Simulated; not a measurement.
# Simulated STM of Cr monolayer on Ir(100), started antiferromagnetic, part 4 of 5

What would an STM show on Cr monolayer on Ir(100), started antiferromagnetic at several biases?

Plane-wave DFT, PBE, built-in PAW (the session's first sound run).

So far, work function, upper face (eV): step 2 (relaxing the slab, PBE) 4.44; step 3 (band densities for the images, PBE) 4.44; step 4 (another functional: hamiltonian.xc = "r2scan") 4.37.

### 5. Another functional: hamiltonian.xc = "lda"

This step: plane-wave DFT, LDA, built-in PAW; Tersoff-Hamann images, but for the change named below.

The geometry is kept and the functional is LDA; other changes against the main runs: but for the change named below files.

File input.yaml:

```yaml
crystal:
  lattice:
    - [3.84, 0.0, 0.0]
    - [0.0, 3.84, 0.0]
    - [0.0, 0.0, 24.6636595745]
  atoms:
    - { symbol: Ir, position: [0.0, 0.0, 0.3446366089] }
    - { symbol: Ir, position: [0.5, 0.5, 0.3446366089] }
    - { symbol: Ir, position: [0.0, 0.5, 0.4224839371] }
    - { symbol: Ir, position: [0.5, 0.0, 0.4224839371] }
    - { symbol: Ir, position: [0.0, 0.0, 0.5005245886] }
    - { symbol: Ir, position: [0.5, 0.5, 0.5005245884] }
    - { symbol: Ir, position: [0.0, 0.5, 0.5815043366] }
    - { symbol: Ir, position: [0.5, 0.0, 0.5815043366] }
    - { symbol: Cr, position: [0.0, 0.0, 0.65323807], spin: 3.0 }
    - { symbol: Cr, position: [0.5, 0.5, 0.6532380712], spin: -3.0 }
magnetization:
  spin_polarized: true
kpoints:
  mp_grid: { grid: [16, 16, 1] }
hamiltonian:
  xc: lda
scf:
  occupations: { method: fermi_dirac, width: 0.05 }
  convergence: { dr2_threshold: 1.0e-09 }
  n_extra_bands: 22
efield:
  axis: 3
  dipole_correction: true
  ramp_position: 0.97
  ramp_width: 0.06
output:
  band_densities: [{ e_range: [-0.4, 0] }, { e_range: [0, 0.4] }]
  write_potential: true
  write_density: true
  volumetric_format: npy
```

Command:

```sh
dft run input.yaml --threads 4 --pin off --max-ram 12288MiB --backend cpu --events-out ev --progress --plain --runs-dir out
```

Numbers of over 12 decimals in the logs are rounded to 6 here.

Output:

```text
[...]
Crystal: 10 atoms, lattice volume = 363.680 Å³
Basis set: ecut = 420 eV, 7139 PW (Γ)
Bands: 104, of which v1, the nominal top of the filled ones, is band 82 counted from 1 (81 counted from 0)
Symmetry: 8 space group operations
k-points: 45 of 256
[...]
Starting moments: Σ|m| = 6 μB on 2 of 10 sites
[...]
SCF iter   1: F=—  HF=-99951.448914 eV  |F-HF|=—  |Δ(HF+E_count)|=         —  Δρ=4.78e-2 (↑4.77e-2 ↓4.78e-2)  dr2=4.99e1  dr2_m=3.21e0  M=0.000 μB ∫|m|=2.800 μB  β_m=0.30  ethr=3.10e-3  p=-0.000 e·Å  D=-1.00e-6 V/Å  ΔV_dip=0.00 eV  dr2_dipole=9.50e0  V_vac-E_F(+/−)=6.86/6.86 eV  ⟨swp⟩=7.6  Hψ=39781  notcnv=0  defer=305
[...]
SCF iter  16: F=-99946.350734 eV  HF=-99946.350734 eV  |F-HF|=3.49e-10  |Δ(HF+E_count)|=  5.82e-11  Δρ=4.62e-8 (↑3.82e-8 ↓4.62e-8)  dr2=4.67e-11  dr2_m=1.81e-12  M=-0.000 μB ∫|m|=5.768 μB  ethr=1.00e-12  p=0.090 e·Å  D=4.48e-2 V/Å  ΔV_dip=-1.11 eV  dr2_dipole=6.10e-12  V_vac-E_F(+/−)=4.74/5.85 eV  ⟨swp⟩=1.0  Hψ=19121  notcnv=0
SCF 1 converged in 16 iterations: F = -99946.350734 eV  dr2 = 4.67e-11
[...]
SCF converged after 16 iterations
Magnetization: -0.0000 μB (82.0000 up, 82.0000 down)
Absolute magnetization: 5.7863 μB (∫|ρ↑−ρ↓|, with the PAW one-centre terms)
[...]
Per-site moments (μB) at R_I (Å): [(-0.028866, 1.120057), (0.028866, 1.120057), (3.242054357889768e-9, 1.120057), (3.242054104018446e-9, 1.120057), (0.054006, 1.120057), (-0.054006, 1.120057), (-1.9718877755229455e-8, 1.076975), (-1.9718878035179403e-8, 1.076975), (2.463106, 1.076975), (-2.463106, 1.076975)]
Free energy (F): -99946.350734 eV
[...]
Internal energy: -99946.262929 eV  (E = F + TS)
E sigma→0 (E₀):  -99946.306832 eV
Entropy (-TS):   -0.087804 eV (-8.780 meV/atom)
Fermi energy:    5.857558 eV
Dipole field:    D = 0.044835 V/Å  (p = 0.090110 e·Å, saw-weighted, corrected)
Work function:   Φ+ = 4.7408 eV   Φ− = 5.8466 eV
[...]
--- Band table (eV; the first three rows and the last of 90) ---
  k-point 0 ↑: bands = [... 78 lower, 6.2906, 6.2906, 6.3033, 6.4401, 6.6334, 6.8279, 6.8279, 6.8688, ... 18 higher]
  k-point 1 ↑: bands = [... 78 lower, 6.2345, 6.2715, 6.3090, 6.4366, 6.6099, 6.7987, 6.8080, 6.8322, ... 18 higher]
  k-point 2 ↑: bands = [... 78 lower, 6.0067, 6.1822, 6.2177, 6.2898, 6.5017, 6.5159, 6.7102, 6.8292, ... 18 higher]
  k-point 44 ↓: bands = [... 78 lower, 5.4442, 5.4442, 6.0204, 6.1141, 6.1141, 6.2683, 6.5392, 6.5392, ... 18 higher]
--- Band densities, each state counted as filled ---
  window                                       electrons  max residual (eV)  cut levels
  e_range: [-0.4, 0]                 2.488281 + 2.488281             2.4e-6           0
  e_range: [0, 0.4]                  2.183594 + 2.183594             1.5e-5           0
```

It took 2.2 min on 4 threads of Intel Xeon Platinum 8375C at 2.90GHz (Ice Lake), shared host; peak memory 3.6 GiB; 8.6 min of CPU time.

This step gave:

```
energy at zero smearing        : -99946.3068 eV
work function, upper face      : 4.741 eV
work function, lower face      : 5.847 eV
dipole along the normal        : 0.09011 e·Å
decay constant at -0.4 V       : 1.174 Å⁻¹
decay constant at +0.4 V       : 1.119 Å⁻¹
step between the vacuum levels : -1.106 eV
```

Tip height over the top atom over a1 and a2. Constant current at the density 4.163e-04 e/Å^3, sample bias -0.4 V.

Ten even steps from '_' (2.979 Å) to '@' (3.015 Å):
```
______..::--==**##%%%%@@@@@@@@@@@@%%%%##**==--::..____
____..::--==++**##%%%%@@@@@@@@@@@@%%%%##**++==--::..__
....::::--==++**####%%%%%%@@@@%%%%%%####**++==--::::..
::::----====++****##%%%%%%%%%%%%%%%%##****++====----::
----======++******####################******++======--
====++++++************************************++++++==
**********************++++++++++++********************
########**********++++============++++**********######
%%%%%%######****++====------------====++****######%%%%
%%%%%%%%%%##****++==--::::....::::--==++****##%%%%%%%%
@@@@@@%%%%##**++==--::............::--==++**##%%%%@@@@
@@@@@@%%%%##**++==--::..________..::--==++**##%%%%@@@@
@@@@@@@@%%##**++==--....________....--==++**##%%@@@@@@
@@@@@@@@%%##**++==--....________....--==++**##%%@@@@@@
@@@@@@%%%%##**++==--::..________..::--==++**##%%%%@@@@
@@@@@@%%%%##**++==--::............::--==++**##%%%%@@@@
%%%%%%%%%%##****++==--::::....::::--==++****##%%%%%%%%
%%%%%%######****++====------------====++****######%%%%
########**********++++============++++**********######
**********************++++++++++++********************
====++++++************************************++++++==
----======++******####################******++======--
::::----====++****##%%%%%%%%%%%%%%%%##****++====----::
....::::--==++**####%%%%%%@@@@%%%%%%####**++==--::::..
____..::--==++**##%%%%@@@@@@@@@@@@%%%%##**++==--::..__
______..::--==**##%%%%@@@@@@@@@@@@%%%%##**==--::..____
______..::--==**##%%%%@@@@@@@@@@@@%%%%##**==--::..____
```
Columns: a1 from 0 to 0.963; rows upwards: a2 from 0 to 0.963.

Tip height over the top atom over a1 and a2. Constant current at the density 4.163e-04 e/Å^3, sample bias -0.4 V, tip polarisation 0.4 along the up spin.

Values in Å, 12 rows by 16 columns, each cell a mean:
```
3.009 3.009 3.011 3.012 3.013 3.014 3.013 3.013 3.013 3.013 3.014 3.013 3.013 3.012 3.010 3.009
3.011 3.011 3.011 3.011 3.010 3.008 3.006 3.005 3.004 3.005 3.007 3.009 3.010 3.011 3.011 3.011
3.013 3.013 3.011 3.008 3.003 2.999 2.994 2.991 2.991 2.992 2.996 3.000 3.005 3.009 3.012 3.013
3.015 3.013 3.009 3.003 2.995 2.987 2.979 2.974 2.973 2.976 2.982 2.990 2.998 3.006 3.011 3.014
3.015 3.013 3.007 2.998 2.987 2.976 2.965 2.958 2.956 2.960 2.970 2.980 2.992 3.002 3.009 3.014
3.015 3.012 3.006 2.996 2.983 2.970 2.958 2.950 2.948 2.952 2.963 2.975 2.989 3.000 3.009 3.013
3.015 3.012 3.006 2.996 2.985 2.972 2.960 2.952 2.950 2.955 2.965 2.977 2.989 3.001 3.009 3.013
3.015 3.013 3.008 3.000 2.990 2.980 2.971 2.964 2.963 2.967 2.975 2.984 2.994 3.004 3.010 3.014
3.014 3.013 3.010 3.005 2.999 2.992 2.986 2.982 2.981 2.983 2.989 2.995 3.001 3.007 3.011 3.014
3.012 3.012 3.011 3.009 3.006 3.003 3.000 2.998 2.997 2.999 3.001 3.004 3.008 3.010 3.011 3.012
3.010 3.010 3.011 3.012 3.012 3.011 3.010 3.009 3.009 3.010 3.010 3.011 3.012 3.011 3.011 3.010
3.008 3.009 3.011 3.012 3.014 3.015 3.015 3.014 3.014 3.014 3.015 3.014 3.013 3.012 3.010 3.008
```
Columns: a1 from 0 to 0.963; rows upwards: a2 from 0 to 0.963.

Tip height over the top atom over a1 and a2. Constant current at the density 3.500e-04 e/Å^3, sample bias +0.4 V.

Values in Å, 12 rows by 16 columns, each cell a mean:
```
2.999 3.000 3.001 3.002 3.001 2.998 2.994 2.991 2.990 2.992 2.995 2.999 3.001 3.002 3.001 2.999
3.000 3.001 3.003 3.004 3.004 3.001 2.998 2.995 2.995 2.996 2.999 3.002 3.004 3.004 3.003 3.001
3.001 3.002 3.004 3.006 3.006 3.005 3.002 3.000 2.999 3.000 3.003 3.005 3.006 3.005 3.003 3.001
2.998 2.999 3.002 3.004 3.005 3.005 3.003 3.001 3.001 3.002 3.004 3.005 3.005 3.003 3.001 2.998
2.992 2.994 2.997 3.001 3.003 3.003 3.002 3.000 2.999 3.001 3.002 3.003 3.002 2.999 2.996 2.993
2.989 2.991 2.994 2.998 3.000 3.001 3.000 2.998 2.998 2.999 3.000 3.001 3.000 2.997 2.993 2.990
2.990 2.992 2.995 2.999 3.001 3.002 3.001 2.999 2.998 3.000 3.001 3.002 3.001 2.997 2.994 2.991
2.995 2.996 2.999 3.002 3.004 3.004 3.002 3.001 3.000 3.001 3.003 3.004 3.004 3.001 2.998 2.995
2.999 3.001 3.003 3.005 3.006 3.005 3.003 3.001 3.000 3.002 3.004 3.006 3.006 3.004 3.002 3.000
3.001 3.002 3.004 3.005 3.005 3.003 3.000 2.998 2.997 2.999 3.002 3.004 3.005 3.005 3.003 3.001
3.000 3.001 3.002 3.003 3.002 3.000 2.996 2.993 2.992 2.994 2.997 3.001 3.003 3.003 3.002 3.000
2.998 2.999 3.000 3.001 3.000 2.997 2.993 2.990 2.989 2.991 2.995 2.998 3.001 3.001 3.000 2.999
```
Columns: a1 from 0 to 0.963; rows upwards: a2 from 0 to 0.963.

Tip height over the top atom over a1 and a2. Constant current at the density 3.500e-04 e/Å^3, sample bias +0.4 V, tip polarisation 0.4 along the up spin.

Ten even steps from '_' (2.92 Å) to '@' (3.06 Å):
```
@@@@@@@@@@%%%%####**++++++====++++++**####%%%%@@@@@@@@
@@@@@@@@@@%%%%####**++++========++++**####%%%%@@@@@@@@
@@@@@@@@%%%%%%##****++++========++++****##%%%%%%@@@@@@
@@@@@@%%%%%%####**++++============++++**####%%%%%%@@@@
%%%%%%%%%%####****++++====----====++++****####%%%%%%%%
%%%%%%%%####****++++====--------====++++****####%%%%%%
##########****++++====----::::----====++++****########
######******++++====--::::::::::::--====++++******####
********++++++====--::::........::::--====++++++******
++++++++++++====--::::............::::--====++++++++++
++++++++======--::::....________....::::--======++++++
++++========----::....____________....::----========++
==========----::::....____________....::::----========
==========----::::....____________....::::----========
++++========----::....____________....::----========++
++++++++======--::::....________....::::--======++++++
++++++++++++====--::::............::::--====++++++++++
********++++++====--::::........::::--====++++++******
######******++++====--::::::::::::--====++++******####
##########****++++====----::::----====++++****########
%%%%%%%%####****++++====--------====++++****####%%%%%%
%%%%%%%%%%####****++++====----====++++****####%%%%%%%%
@@@@@@%%%%%%####**++++============++++**####%%%%%%@@@@
@@@@@@@@%%%%%%##****++++========++++****##%%%%%%@@@@@@
@@@@@@@@@@%%%%####**++++========++++**####%%%%@@@@@@@@
@@@@@@@@@@%%%%####**++++++====++++++**####%%%%@@@@@@@@
@@@@@@@@@@%%%%####**++++++====++++++**####%%%%@@@@@@@@
```
Columns: a1 from 0 to 0.963; rows upwards: a2 from 0 to 0.963.

Site moment by atom:

```tsv
atom	site moment (μB)
Ir1	-0.03
Ir2	0.03
Ir3	0.00
Ir4	0.00
Ir5	0.05
Ir6	-0.05
Ir7	0.00
Ir8	0.00
Cr9	2.46
Cr10	-2.46
```

The work function comes to 4.74 eV, +0.30 eV from the first level.

### 6. Varying the input

This step: plane-wave DFT, PBE, built-in PAW; Tersoff-Hamann images.

A run with a changed input: it repeats the earlier run that gave the images with kpoints.mp_grid.grid from [16, 16, 1] to [4, 4, 1]; its output block differs too.

Edit input.yaml of step 5 so:

```diff
@@ -19,5 +19,5 @@
 kpoints:
-  mp_grid: { grid: [16, 16, 1] }
+  mp_grid: { grid: [4, 4, 1] }
 hamiltonian:
-  xc: lda
+  xc: pbe
 scf:
```

Output:

```text
[...]
Crystal: 10 atoms, lattice volume = 363.680 Å³
Basis set: ecut = 420 eV, 7139 PW (Γ)
Bands: 104, of which v1, the nominal top of the filled ones, is band 82 counted from 1 (81 counted from 0)
Symmetry: 8 space group operations
k-points: 6 of 16
[...]
Starting moments: Σ|m| = 6 μB on 2 of 10 sites
[...]
SCF iter   1: F=—  HF=-102236.818667 eV  |F-HF|=—  |Δ(HF+E_count)|=         —  Δρ=3.88e-2 (↑3.88e-2 ↓3.88e-2)  dr2=4.27e1  dr2_m=1.25e0  M=0.000 μB ∫|m|=3.956 μB  β_m=0.30  ethr=3.10e-3  p=-0.000 e·Å  D=-1.00e-6 V/Å  ΔV_dip=0.00 eV  dr2_dipole=7.19e0  V_vac-E_F(+/−)=6.51/6.51 eV  ⟨swp⟩=7.7  Hψ=5208  notcnv=0  defer=42
[...]
SCF iter   2: F=—  HF=-102233.570169 eV  |F-HF|=—  |Δ(HF+E_count)|=    3.25e0  Δρ=1.72e-2 (↑1.72e-2 ↓1.72e-2)  dr2=1.48e1  dr2_m=4.17e-2  M=-0.000 μB ∫|m|=5.138 μB  β_m=0.30  ethr=3.10e-3  p=0.028 e·Å  D=1.39e-2 V/Å  ΔV_dip=-0.34 eV  dr2_dipole=2.49e0  V_vac-E_F(+/−)=5.85/6.19 eV  ⟨swp⟩=2.7  Hψ=2257  notcnv=0  defer=84  κ⁻¹=1.0e0(r=1)
[...]
spin=Collinear: Resta preconditioning applied to the charge; magnetization (m = ρ↑ − ρ↓) channel mixes plain (no charge-response kernel on spin).
density mixer auto → broyden: gapped, with many states about μ (density of states about μ 2.36 of a free-electron gas's, 90 screened modes)
SCF iter   3: F=—  HF=-102232.935067 eV  |F-HF|=—  |Δ(HF+E_count)|=   6.35e-1  Δρ=1.19e-2 (↑1.19e-2 ↓1.19e-2)  dr2=1.21e0  dr2_m=3.63e-1  M=-0.000 μB ∫|m|=6.002 μB  β_m=0.30  ethr=3.10e-3  p=0.093 e·Å  D=4.65e-2 V/Å  ΔV_dip=-1.15 eV  dr2_dipole=4.42e-1  V_vac-E_F(+/−)=4.68/5.83 eV  ⟨swp⟩=3.0  Hψ=1945  notcnv=0  defer=82  κ⁻¹=8.7e-2(r=2)
[...]
SCF iter  26: F=-102232.858991 eV  HF=-102232.858991 eV  |F-HF|=3.06e-10  |Δ(HF+E_count)|=  1.60e-10  Δρ=7.92e-8 (↑7.78e-8 ↓7.92e-8)  dr2=1.00e-10  dr2_m=1.02e-11  M=0.000 μB ∫|m|=6.150 μB  ethr=1.00e-12  p=0.092 e·Å  D=4.57e-2 V/Å  ΔV_dip=-1.13 eV  dr2_dipole=3.69e-11  V_vac-E_F(+/−)=4.38/5.51 eV  ⟨swp⟩=11.4  Hψ=4253  notcnv=0
SCF 1 converged in 26 iterations: F = -102232.858991 eV  dr2 = 1.00e-10
[...]
SCF converged after 26 iterations
Magnetization: 0.0000 μB (82.0000 up, 82.0000 down)
Absolute magnetization: 6.1735 μB (∫|ρ↑−ρ↓|, with the PAW one-centre terms)
[...]
Per-site moments (μB) at R_I (Å): [(-0.030337, 1.120057), (0.030337, 1.120057), (-2.6539310541650824e-7, 1.120057), (-2.653931053515036e-7, 1.120057), (0.048611, 1.120057), (-0.048611, 1.120057), (5.127875674511296e-9, 1.076975), (5.127875608201017e-9, 1.076975), (2.594427, 1.076975), (-2.594425, 1.076975)]
Free energy (F): -102232.858991 eV
[...]
Internal energy: -102232.779927 eV  (E = F + TS)
E sigma→0 (E₀):  -102232.819459 eV
Entropy (-TS):   -0.079063 eV (-7.906 meV/atom)
Fermi energy:    6.244632 eV
Dipole field:    D = 0.045702 V/Å  (p = 0.091854 e·Å, saw-weighted, corrected)
Work function:   Φ+ = 4.3846 eV   Φ− = 5.5117 eV
[...]
--- Band table (eV; the first three rows and the last of 12) ---
  k-point 0 ↑: bands = [... 78 lower, 6.5982, 6.6103, 6.6103, 6.7560, 6.9543, 7.1538, 7.1569, 7.1569, ... 18 higher]
  k-point 1 ↑: bands = [... 78 lower, 5.7692, 6.0160, 6.2120, 6.3153, 6.3912, 6.4122, 6.4716, 6.6790, ... 18 higher]
  k-point 2 ↑: bands = [... 78 lower, 5.2152, 5.2316, 5.4569, 5.5003, 5.5455, 6.0134, 6.1813, 6.2285, ... 18 higher]
  k-point 5 ↓: bands = [... 78 lower, 5.7765, 5.7765, 6.3218, 6.3640, 6.3640, 6.5612, 6.8520, 6.8520, ... 18 higher]
--- Band densities, each state counted as filled ---
  window                                       electrons  max residual (eV)  cut levels
  e_range: [-0.4, 0]                 1.437500 + 1.437500             3.1e-6           0
  e_range: [0, 0.4]                  2.375000 + 2.375000             9.5e-6           0
```

Wall time 21 s (4 threads); peak memory 1.3 GiB.

```tsv
quantity	this run	earlier run	difference
work function, upper face (eV)	4.385	4.443	-0.058
work function, lower face (eV)	5.512	5.493	0.019
dipole along the normal (e·Å)	0.09185	0.08553	0.0063
decay constant at -0.4 V (Å⁻¹)	1.111	1.131	-0.020
corrugation at -0.4 V, setpoint from 3 Å (Å)	0.2255	0.08655	0.14
corrugation at -0.4 V, setpoint from 3 Å, polarised tip (Å)	0.3003	0.1164	0.18
decay constant at +0.4 V (Å⁻¹)	1.071	1.070	7.7e-4
corrugation at +0.4 V, setpoint from 3 Å (Å)	0.02612	0.01473	0.011
```

What moves beyond 0.01 in its unit (for the dipole 0.5 % and 5e-5 e·Å, for corrugations under 0.1 Å a tenth of their size): corrugation at -0.4 V, setpoint from 3 Å, polarised tip (+0.184 Å), corrugation at -0.4 V, setpoint from 3 Å (+0.139 Å), dipole along the normal (+0.00632 e·Å), work function, upper face (-0.0584 eV) and corrugation at +0.4 V, setpoint from 3 Å (+0.0114 Å), among others.

The change shows in the results, which are not taken further.

[end of part 4 of 5]

[Logs are printed without paths, hosts, clocks, repeated set-up lines and the standing remarks that a program may print on its own settings, such as how far it seeks lower states.]

[Hosts, paths, dates, database ids (printed as entryN), source tags and the programs' standing remarks are cut or masked in the printed files.]
